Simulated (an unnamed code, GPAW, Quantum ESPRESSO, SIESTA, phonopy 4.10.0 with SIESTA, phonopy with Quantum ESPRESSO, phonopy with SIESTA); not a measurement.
# YInS3 (Pm-3m): modes at Γ in several programs, part 2 of 2

Is this structure of YInS3 (Pm-3m) stable at the zone centre, and do the programs agree?

Quantum ESPRESSO 7.5; DFT LDA, plane waves, GBRV ultrasoft pseudopotentials (first level; the others are named where they enter).

So far. Step 2 (A first look): No gap opens on this mesh, so smearing is kept; the start stands at -11 GPa. Step 5 (Force constants by phonopy, Quantum ESPRESSO LDA (own …): The lowest optical mode at Γ is imaginary, 185i cm⁻¹.

The structure was built from a prototype and need not be the compound's stable phase.

**7. Forces on displaced atoms, SIESTA LDA SZP**

Strictly confined atomic orbitals (SZP) keep the basis small; forces then carry an error of the basis and a ripple from the real-space grid.

This step: DFT LDA, numerical atomic orbitals (SZP), PseudoDojo norm-conserving pseudopotentials converted to PSML (SIESTA 5.4.2).

Input file forces.py:

```python
import os
import numpy as np
from ase.io import read, write
from ase.units import Rydberg
from ase.calculators.siesta import Siesta
from ase.calculators.siesta.parameters import Species
from glob import glob

def calculator(label):
    return Siesta(label='siesta', directory=label, command='mpirun -n 4 siesta < PREFIX.fdf > PREFIX.out', xc='PW92', basis_set='SZP',
                  energy_shift=0.01 * Rydberg, mesh_cutoff=800 * Rydberg, spin='non-polarized', pseudo_path=os.path.abspath('pseudo'), symlink_pseudos=True,
                  species=[Species(symbol=e, basis_set='SZP', pseudopotential=e + '.psml') for e in ['Y', 'In', 'S']],
                  fdf_arguments={'kgrid.MonkhorstPack': ['8 0 0 0.0', '0 8 0 0.0', '0 0 8 0.0'], 'SCF.DM.Tolerance': 1e-6, 'MaxSCFIterations': 200, 'SCF.MustConverge': True,
                                 'ElectronicTemperature': '0.1 eV', 'SCF.Mixer.Weight': 0.2, 'SCF.Mixer.History': 8, 'Diag.ParallelOverK': True,
                                 'Grid.CellSampling': ['0.5 0.5 0.0', '0.5 0.0 0.5', '0.0 0.5 0.5']})

forces = []
for name in sorted(glob('POSCAR-*')):
    atoms = read(name, format='vasp')
    atoms.calc = calculator(name.replace('POSCAR', 'disp'))
    forces.append(atoms.get_forces())
    print(name, 'energy', round(atoms.get_potential_energy(), 6), 'eV  largest force', round(float(abs(forces[-1]).max()), 5), 'eV/A', flush=True)
np.save('forces.npy', np.array(forces))
```

Input file POSCAR:

```
Y  In S 
 1.0000000000000000
     4.8325154000000019    0.0000000000000000    0.0000000000000000
     0.0000000000000000    4.8325154000000019    0.0000000000000000
     0.0000000000000000    0.0000000000000000    4.8325154000000019
 Y   In  S  
   1   1   3
Direct
  0.0000000000000000  0.0000000000000000  0.0000000000000000
  0.5000000000000000  0.5000000000000000  0.5000000000000000
  0.5000000000000000  0.5000000000000000  0.0000000000000000
  0.5000000000000000  0.0000000000000000  0.5000000000000000
  0.0000000000000000  0.5000000000000000  0.5000000000000000
```

Input file displace.py:

```python
import phonopy
from phonopy.interface.calculator import read_crystal_structure, write_supercells_with_displacements

cell, info = read_crystal_structure('POSCAR', interface_mode='vasp')
ph = phonopy.Phonopy(cell, supercell_matrix=[1, 1, 1], primitive_matrix='P')
ph.generate_displacements(distance=0.02)
write_supercells_with_displacements('vasp', ph.supercell, ph.supercells_with_displacements)
ph.save('phonopy_disp.yaml')
print(len(ph.supercells_with_displacements), 'displaced supercells of', len(ph.supercell), 'atoms')
```

On the command line:

```sh
python displace.py
python forces.py
```

Output:

```text
POSCAR-001 energy -3817.099356 eV  largest force 0.08069 eV/A
POSCAR-002 energy -3817.095788 eV  largest force 0.35492 eV/A
POSCAR-003 energy -3817.096723 eV  largest force 0.31154 eV/A
```

Worked out from the results:

```yaml
net_force_left_over_by_displaced_cell: 5.80e-4, 2.40e-4, 5.00e-5 eV/Å
```

The largest force components lie between 0.081 and 0.35 eV/Å.

**8. Force constants by phonopy, SIESTA LDA SZP**

Input file phonons.py:

```python
import numpy as np
import phonopy

ph = phonopy.load('phonopy_disp.yaml', produce_fc=False, is_nac=False)
f = np.load('forces.npy')
ph.forces = f - f.mean(axis=1, keepdims=True)
ph.produce_force_constants()
ph.symmetrize_force_constants()
ph.run_qpoints([[0, 0, 0]])
print('THz', np.round(ph.qpoints.frequencies[0], 3))
ph.set_irreps([0, 0, 0], degeneracy_tolerance=0.05)
ph.show_irreps()
```

On the command line:

```sh
python phonons.py
```

Output:

```text
THz [-5.993 -5.993 -5.993 -5.942 -5.942 -5.942 -0.667 -0.667 -0.667 -0.
  0.     0.    14.171 14.171 14.171]

-------------------------------
  Irreducible representations
-------------------------------
q-point: [0. 0. 0.]
Point group: m-3m
Point group at q-point: m-3m

Original rotation matrices:

     1         2         3         4         5         6
 --------  --------  --------  --------  --------  --------
  1  0  0  -1  0  0   0 -1  0   0  1  0  -1  0  0   1  0  0
  0  1  0   0 -1  0   1  0  0  -1  0  0   0 -1  0   0  1  0
  0  0  1   0  0 -1   0  0  1   0  0 -1   0  0  1   0  0 -1

     7         8         9        10        11        12
 --------  --------  --------  --------  --------  --------
  0  1  0   0 -1  0   1  0  0  -1  0  0   0 -1  0   0  1  0
 -1  0  0   1  0  0   0 -1  0   0  1  0  -1  0  0   1  0  0
  0  0  1   0  0 -1   0  0 -1   0  0  1   0  0 -1   0  0  1

    13        14        15        16        17        18
 --------  --------  --------  --------  --------  --------
 -1  0  0   1  0  0   0  1  0   0 -1  0   0  0  1   0  0 -1
  0  1  0   0 -1  0   1  0  0  -1  0  0   1  0  0  -1  0  0
  0  0 -1   0  0  1   0  0 -1   0  0  1   0  1  0   0 -1  0

    19        20        21        22        23        24
 --------  --------  --------  --------  --------  --------
  0  0  1   0  0 -1   0  0  1   0  0 -1   0  0  1   0  0 -1
  0 -1  0   0  1  0  -1  0  0   1  0  0   0  1  0   0 -1  0
  1  0  0  -1  0  0   0 -1  0   0  1  0  -1  0  0   1  0  0

    25        26        27        28        29        30
 --------  --------  --------  --------  --------  --------
  0  0 -1   0  0  1   0  0 -1   0  0  1   0  0 -1   0  0  1
  1  0  0  -1  0  0   0 -1  0   0  1  0  -1  0  0   1  0  0
  0 -1  0   0  1  0  -1  0  0   1  0  0   0  1  0   0 -1  0

    31        32        33        34        35        36
 --------  --------  --------  --------  --------  --------
  0  0 -1   0  0  1   0  1  0   0 -1  0   1  0  0  -1  0  0
[...]
37        38        39        40        41        42
 --------  --------  --------  --------  --------  --------
[...]
43        44        45        46        47        48
 --------  --------  --------  --------  --------  --------
[...]
Transformation matrix:

 1.000  0.000  0.000
 0.000  1.000  0.000
 0.000  0.000  1.000

Rotation matrices after transformation matrix:

     E         i        C4        S4       C4^2       sgh
 --------  --------  --------  --------  --------  --------
[...]
C4        S4       C4^2       sgh       C2        sgd
 --------  --------  --------  --------  --------  --------
[...]
C4^2       sgh       C2        sgd       C3        S6
 --------  --------  --------  --------  --------  --------
[...]
C2        sgd       C3        S6        C4        S4
 --------  --------  --------  --------  --------  --------
[...]
C3        S6        C2        sgd       C3        S6
 --------  --------  --------  --------  --------  --------
[...]
C4        S4        C3        S6        C4        S4
 --------  --------  --------  --------  --------  --------
[...]
0  1  0   0 -1  0   0  0  1   0  0 -1   0  0  1   0  0 -1
  1  0  0  -1  0  0   1  0  0  -1  0  0   0 -1  0   0  1  0

    C3        S6        C2        sgd       C3        S6
 --------  --------  --------  --------  --------  --------
  0 -1  0   0  1  0  -1  0  0   1  0  0   0 -1  0   0  1  0
  0  0  1   0  0 -1   0  0  1   0  0 -1   0  0 -1   0  0  1
 -1  0  0   1  0  0   0  1  0   0 -1  0   1  0  0  -1  0  0

    C2        sgd       C3        S6        C4        S4
 --------  --------  --------  --------  --------  --------
 -1  0  0   1  0  0   0  1  0   0 -1  0   1  0  0  -1  0  0
  0  0 -1   0  0  1   0  0 -1   0  0  1   0  0 -1   0  0  1
  0 -1  0   0  1  0  -1  0  0   1  0  0   0  1  0   0 -1  0

Character table:

  1 (  -5.993): T1u
    ( 3,   0.0) ( 3, 180.0) ( 1,   0.0) ( 1, 180.0) ( 1, 180.0) ( 1,   0.0)
    ( 1,   0.0) ( 1, 180.0) ( 1, 180.0) ( 1,   0.0) ( 1, 180.0) ( 1,   0.0)
    ( 1, 180.0) ( 1,   0.0) ( 1, 180.0) ( 1,   0.0) ( 0,   0.0) ( 0,   0.0)
    ( 1, 180.0) ( 1,   0.0) ( 0,   0.0) ( 0,   0.0) ( 1,   0.0) ( 1, 180.0)
    ( 0,   0.0) ( 0,   0.0) ( 1, 180.0) ( 1,   0.0) ( 0,   0.0) ( 0,   0.0)
    ( 1,   0.0) ( 1, 180.0) ( 0,   0.0) ( 0,   0.0) ( 1,   0.0) ( 1, 180.0)
    ( 0,   0.0) ( 0,   0.0) ( 1, 180.0) ( 1,   0.0) ( 0,   0.0) ( 0,   0.0)
    ( 1, 180.0) ( 1,   0.0) ( 0,   0.0) ( 0,   0.0) ( 1,   0.0) ( 1, 180.0)

  4 (  -5.942): T2u
    ( 3,   0.0) ( 3, 180.0) ( 1, 180.0) ( 1,   0.0) ( 1, 180.0) ( 1,   0.0)
    ( 1, 180.0) ( 1,   0.0) ( 1, 180.0) ( 1,   0.0) ( 1,   0.0) ( 1, 180.0)
    ( 1, 180.0) ( 1,   0.0) ( 1,   0.0) ( 1, 180.0) ( 0,   0.0) ( 0,   0.0)
    ( 1,   0.0) ( 1, 180.0) ( 0,   0.0) ( 0,   0.0) ( 1, 180.0) ( 1,   0.0)
    ( 0,   0.0) ( 0,   0.0) ( 1,   0.0) ( 1, 180.0) ( 0,   0.0) ( 0,   0.0)
    ( 1, 180.0) ( 1,   0.0) ( 0,   0.0) ( 0,   0.0) ( 1, 180.0) ( 1,   0.0)
    ( 0,   0.0) ( 0,   0.0) ( 1,   0.0) ( 1, 180.0) ( 0,   0.0) ( 0,   0.0)
    ( 1,   0.0) ( 1, 180.0) ( 0,   0.0) ( 0,   0.0) ( 1, 180.0) ( 1,   0.0)

  7 (  -0.667): T1u
[...]
10 (   0.000): T1u
[...]
13 (  14.171): T1u
    ( 3,   0.0) ( 3, 180.0) ( 1,   0.0) ( 1, 180.0) ( 1, 180.0) ( 1,   0.0)
    ( 1,   0.0) ( 1, 180.0) ( 1, 180.0) ( 1,   0.0) ( 1, 180.0) ( 1,   0.0)
    ( 1, 180.0) ( 1,   0.0) ( 1, 180.0) ( 1,   0.0) ( 0,   0.0) ( 0,   0.0)
    ( 1, 180.0) ( 1,   0.0) ( 0,   0.0) ( 0,   0.0) ( 1,   0.0) ( 1, 180.0)
    ( 0,   0.0) ( 0,   0.0) ( 1, 180.0) ( 1,   0.0) ( 0,   0.0) ( 0,   0.0)
    ( 1,   0.0) ( 1, 180.0) ( 0,   0.0) ( 0,   0.0) ( 1,   0.0) ( 1, 180.0)
    ( 0,   0.0) ( 0,   0.0) ( 1, 180.0) ( 1,   0.0) ( 0,   0.0) ( 0,   0.0)
    ( 1, 180.0) ( 1,   0.0) ( 0,   0.0) ( 0,   0.0) ( 1,   0.0) ( 1, 180.0)
```

Numbers from this step:

| Item | Value |
| --- | --- |
| highest optical zone-centre mode (no LO-TO term) | 472.7 cm⁻¹ |
| lowest optical zone-centre mode | -199.9 cm⁻¹ |

No LO-TO term; unit eigenvectors of the mass-weighted matrix. Modes at Γ, with each element's share of the kinetic energy (negative means imaginary):

```
mode  frequency (cm⁻¹)  symmetry  Y %  In %  S %
   1            -199.9       T1u   30     2   68
   2            -199.9       T1u   30     2   68
   3            -199.9       T1u   30     2   68
   4            -198.2       T2u    0     0  100
   5            -198.2       T2u    0     0  100
   6            -198.2       T2u    0     0  100
   7             -22.3       T1u   40    45   16
   8             -22.3       T1u   40    45   16
   9             -22.3       T1u   40    45   16
  10               0.0       T1u   30    38   32
  11               0.0       T1u   30    38   32
  12               0.0       T1u   30    38   32
  13             472.7       T1u    0    15   85
  14             472.7       T1u    0    15   85
  15             472.7       T1u    0    15   85
```

The highest optical mode goes from 434 cm⁻¹ in the first level to 473 cm⁻¹ in the same cell.

**9. Side by side: Quantum ESPRESSO LDA GBRV ultrasoft 40 (own cell) and SIESTA LDA SZP**

Both runs label their modes, so like is set beside like.

Worked out from the results:

- root-mean-square difference: 41.72 cm⁻¹
- largest difference: 70.7 cm⁻¹

Optical modes, paired by symmetry label. Frequencies side by side, by row:

```
q (reciprocal lattice)  mode  Quantum ESPRESSO LDA GBRV ultrasoft 40 (own cell) (cm⁻¹)  SIESTA LDA SZP (cm⁻¹)
                 0 0 0     1                                                    -184.9                 -199.9
                 0 0 0     2                                                    -184.9                 -199.9
                 0 0 0     3                                                    -184.9                 -199.9
                 0 0 0     4                                                    -182.3                 -198.2
                 0 0 0     5                                                    -182.3                 -198.2
                 0 0 0     6                                                    -182.3                 -198.2
                 0 0 0    10                                                     48.44                 -22.26
                 0 0 0    11                                                     48.44                 -22.26
                 0 0 0    12                                                     48.44                 -22.26
                 0 0 0    13                                                     434.2                  472.7
                 0 0 0    14                                                     434.2                  472.7
                 0 0 0    15                                                     434.2                  472.7
```

The largest difference on the solved modes is 70.7 cm⁻¹, 16 % of the first level's highest frequency, on a mode that goes from 48 to 22i cm⁻¹.

**10. All levels side by side**

Results are set side by side.

Optical modes at the zone centre, no LO-TO term. Levels:

```
                                            level  volume (Å³/atom)  highest (cm⁻¹)  median (cm⁻¹)  lowest optical (cm⁻¹)  imaginary modes
Quantum ESPRESSO LDA GBRV ultrasoft 40 (own cell)             22.57           434.2          -66.9                 -184.9                6
                                   SIESTA LDA SZP             22.57           472.7         -110.2                 -199.9                9
```

The highest mode spans 434.2 to 472.7 cm⁻¹ over the rows.

**11. What came out**

| Quantity | Value |
| --- | --- |
| space group after relaxation | Pm-3m |
| highest and lowest optical mode, Quantum ESPRESSO LDA GBRV ultrasoft 40 (own cell) | 434 and -185 cm⁻¹ |
| highest and lowest optical mode, SIESTA LDA SZP | 473 and -200 cm⁻¹ |
| highest optical zone-centre mode (no LO-TO term) (first level) | 434.2 cm⁻¹ |

What this shows: With Quantum ESPRESSO LDA the optical modes of YInS3 at the zone centre run from 185i to 434 cm⁻¹, so the structure is a saddle point at this level. In the first level's cell, SIESTA LDA SZP misses Quantum ESPRESSO LDA GBRV ultrasoft 40 by 9.6 % of its highest frequency (root mean square). Imaginary modes count as negative numbers here; near zero a small change of the force constants moves a frequency far, so these shares overstate differences in soft modes and another measure could rank the levels otherwise. No phonons were obtained from GPAW LDA szp(dzp). Every level has imaginary modes at the zone centre, so this structure is a saddle point. These are harmonic frequencies at zero temperature: anharmonic shifts and linewidths and thermal expansion are left out. In a metal the frequencies hang on the k mesh and the smearing, most of all near Kohn anomalies. The unnamed code's run uses PAW files made for PBE under another functional. The structure is a hypothetical one, built on a prototype. The electrons are smeared by 0.1 eV in the forces, which acts like an electron temperature; in a metal or semimetal, modes can move by several per cent with it and with the k mesh.

[Host names and launcher messages were left out of these logs when they were recorded.]

[Logs are printed without paths, hosts, clocks, repeated set-up lines and the standing remarks that a program may print on its own settings, such as how far it seeks lower states.]

[Hosts, paths, dates, database ids (printed as entryN), source tags and the programs' standing remarks are cut or masked in the printed files.]
